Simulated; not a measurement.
# Calculated records

```
! title: Structural relaxation of 2H-TaSe2 hexagonal flake, bare edges (36 atoms)
! method: Kohn-Sham DFT, PBE, PAW (set soft_2, large core), plane waves
! program: unnamed code
! settings of one run: cutoff 420 eV, 1×1×1 k-mesh, Gaussian occupations, smearing width 0.025 eV
! cost: 3 runs, 9.5 min in all on 4 threads of Arm Neoverse V2, shared host (the runs of this entry)
! notes: The program’s warnings: datasets by core and xc potential rough in thin density. The main run has no spin polarisation, so any moments at edges, vacancies or dangling bonds can’t form in it. The levels lack spin–orbit coupling, which is large for the heavy elements here.
! energy change in the relaxation: -206.5 meV/atom
! r.m.s. displacement: 0.302 Å
! largest displacement: 0.612 Å
! free energy per atom: -5029.9774 eV/atom
! r.m.s. force component: 0.00667 eV/Å
! spacing of highest filled and lowest empty level: 0.1405 eV
! wall time of the 3 DFT runs: 9.5 min
CELL_PARAMETERS angstrom
19.90156 0.00000 0.00000
0.00000 20.29000 0.00000
0.00000 0.00000 13.34000
ATOMIC_POSITIONS crystal
Se 0.45103 0.25177 0.64961
Se 0.44472 0.23897 0.37318
Ta 0.27688 0.40184 0.49302
Se 0.29698 0.32231 0.62613
Se 0.30551 0.33476 0.34999
Ta 0.40116 0.33213 0.49973
Se 0.45113 0.41717 0.62516
Se 0.45151 0.41714 0.37460
Ta 0.27702 0.59837 0.50669
Se 0.29193 0.49640 0.62700
Se 0.29196 0.50379 0.37275
Ta 0.39540 0.50002 0.49986
Se 0.45160 0.58292 0.62506
Se 0.45123 0.58278 0.37449
Se 0.30583 0.66536 0.64974
Se 0.29708 0.67798 0.37368
Ta 0.40138 0.66790 0.49980
Se 0.44479 0.76143 0.62591
Se 0.45138 0.74796 0.34970
Ta 0.52469 0.26131 0.50694
Ta 0.55245 0.41100 0.49982
Se 0.60738 0.32487 0.62701
Se 0.60099 0.32114 0.37284
Ta 0.69839 0.35955 0.49291
Se 0.75822 0.41631 0.62663
Se 0.74388 0.41723 0.35024
Ta 0.55253 0.58893 0.49975
Se 0.59765 0.49979 0.62508
Se 0.59775 0.50010 0.37448
Ta 0.69785 0.49992 0.49989
Se 0.74378 0.58257 0.64959
Se 0.75856 0.58344 0.37332
Ta 0.52493 0.73863 0.49258
Se 0.60106 0.67879 0.62673
Se 0.60763 0.67497 0.37252
Ta 0.69850 0.64027 0.50673
```

[Logs are printed without paths, hosts, clocks, repeated set-up lines and the standing remarks that a program may print on its own settings, such as how far it seeks lower states.]

[Hosts, paths, dates, database ids (printed as entryN), source tags and the programs' standing remarks are cut or masked in the printed files.]
